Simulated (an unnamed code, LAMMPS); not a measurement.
# What went wrong? 41In2O3-59Ga2O3 (mol %) with crystalline order left by the classical run (85 atoms)

Program: the unnamed code. The cell: 14 In, 20 Ga and 51 O.

Input file input.yaml:

```yaml
crystal:
  lattice:
    - [9.9563, 0.0, 0.0]
    - [0.0, 9.9563, 0.0]
    - [0.0, 0.0, 9.9563]
  atoms:
    - { symbol: In, position: [0.15409, 0.17036, 0.09502] }
    - { symbol: In, position: [0.54218, 0.91224, 0.46497] }
    - { symbol: In, position: [0.26075, 0.67686, 0.32285] }
    - { symbol: In, position: [0.27137, 0.76777, 0.70136] }
    - { symbol: In, position: [0.23024, 0.02197, 0.34016] }
    - { symbol: In, position: [0.74208, 0.75064, 0.69147] }
    - { symbol: In, position: [0.00465, 0.85364, 0.55409] }
    - { symbol: In, position: [0.26924, 0.12856, 0.63916] }
    - { symbol: In, position: [0.34483, 0.86317, 0.0156] }
    - { symbol: In, position: [0.54654, 0.12615, 0.16218] }
    - { symbol: In, position: [0.99619, 0.69201, 0.85488] }
    - { symbol: In, position: [0.44842, 0.32576, 0.85772] }
    - { symbol: In, position: [0.27413, 0.34634, 0.33393] }
    - { symbol: In, position: [0.74807, 0.43349, 0.6529] }
    - { symbol: Ga, position: [0.76204, 0.90174, 0.0247] }
    - { symbol: Ga, position: [0.59127, 0.25829, 0.44234] }
    - { symbol: Ga, position: [0.24654, 0.47876, 0.62087] }
    - { symbol: Ga, position: [0.24527, 0.565, 0.97645] }
    [... 61 atom lines left out ...]
    - { symbol: O, position: [0.70147, 0.22787, 0.59594] }
    - { symbol: O, position: [0.34959, 0.6895, 0.52056] }
    - { symbol: O, position: [0.20334, 0.31503, 0.72226] }
    - { symbol: O, position: [0.29295, 0.86232, 0.22078] }
    - { symbol: O, position: [0.59311, 0.60379, 0.65816] }
    - { symbol: O, position: [0.0714, 0.48663, 0.91408] }
kpoints:
  mp_grid: { grid: [1, 1, 1] }
hamiltonian:
  xc: pbe
scf:
  occupations: { method: gaussian, width: 0.05 }
  eigensolver: { kind: { support_functions: { accuracy: medium, radius: 1.5 } } }
  max_iter: 50
output:
  forces: true
```

Run with:

```console
$ dft run input.yaml --threads 4 --pin off --max-ram 8192MiB --backend cpu --events-out ev --progress --plain --runs-dir out
```

The log of the run:

```text
Warning: scf.eigensolver.kind.support_functions: disabling space-group detection — the functions' gradient is summed over unrotated k-points, so no spatial operation reduces the k-mesh or symmetrises the density; time reversal is kept, so that k and −k are solved as one point where they differ and the mesh holds both, and exact exchange and, on two spinor components, a DFT+U term hold to it where the run has them: [...]
Warning: basis.ecutwfc = 464 eV, auto-derived: no grid that the accuracy of the support functions lays serves the files at the lower one that their records recommend; a deck with other species or settings can derive another value
settings of this run that can trade accuracy for cost: scf.eigensolver.kind.support_functions [...]
Engine: dft, x86_64-unknown-linux-gnu
Pseudopotentials: kind: paw
Pseudopotential: In, paw, valence charge 13, recommended cutoff 420 eV (normal), In.paw
Pseudopotential: Ga, paw, valence charge 13, recommended cutoff 420 eV (normal), Ga.paw
Pseudopotential: O, paw, valence charge 6, recommended cutoff 420 eV (normal), O.paw
[... 5 lines on functional and potentials left out ...]
Error: SCF: the radius of support functions is under 3.36 Å, the least for these sites at the functions' level (scf.eigensolver.kind.support_functions.accuracy). Use scf.eigensolver.kind: auto, or type scf.eigensolver.kind.support_functions.radius at least as long, [...]
```

Elapsed: 6.8 s, on 4 threads of Intel Xeon Platinum 8259CL at 2.50GHz (Skylake/Cascade Lake), shared host; peak memory 0.38 GiB.

What is at fault here, and what would mend it?

A radius far too short: support_functions.accuracy = "medium" and support_functions.radius = 1.5.

The fix is to leave the radius at the level's default.

The run ended with an error.

[Logs are printed without paths, hosts, clocks, repeated set-up lines and the standing remarks that a program may print on its own settings, such as how far it seeks lower states.]

[Hosts, paths, dates, database ids (printed as entryN), source tags and the programs' standing remarks are cut or masked in the printed files.]
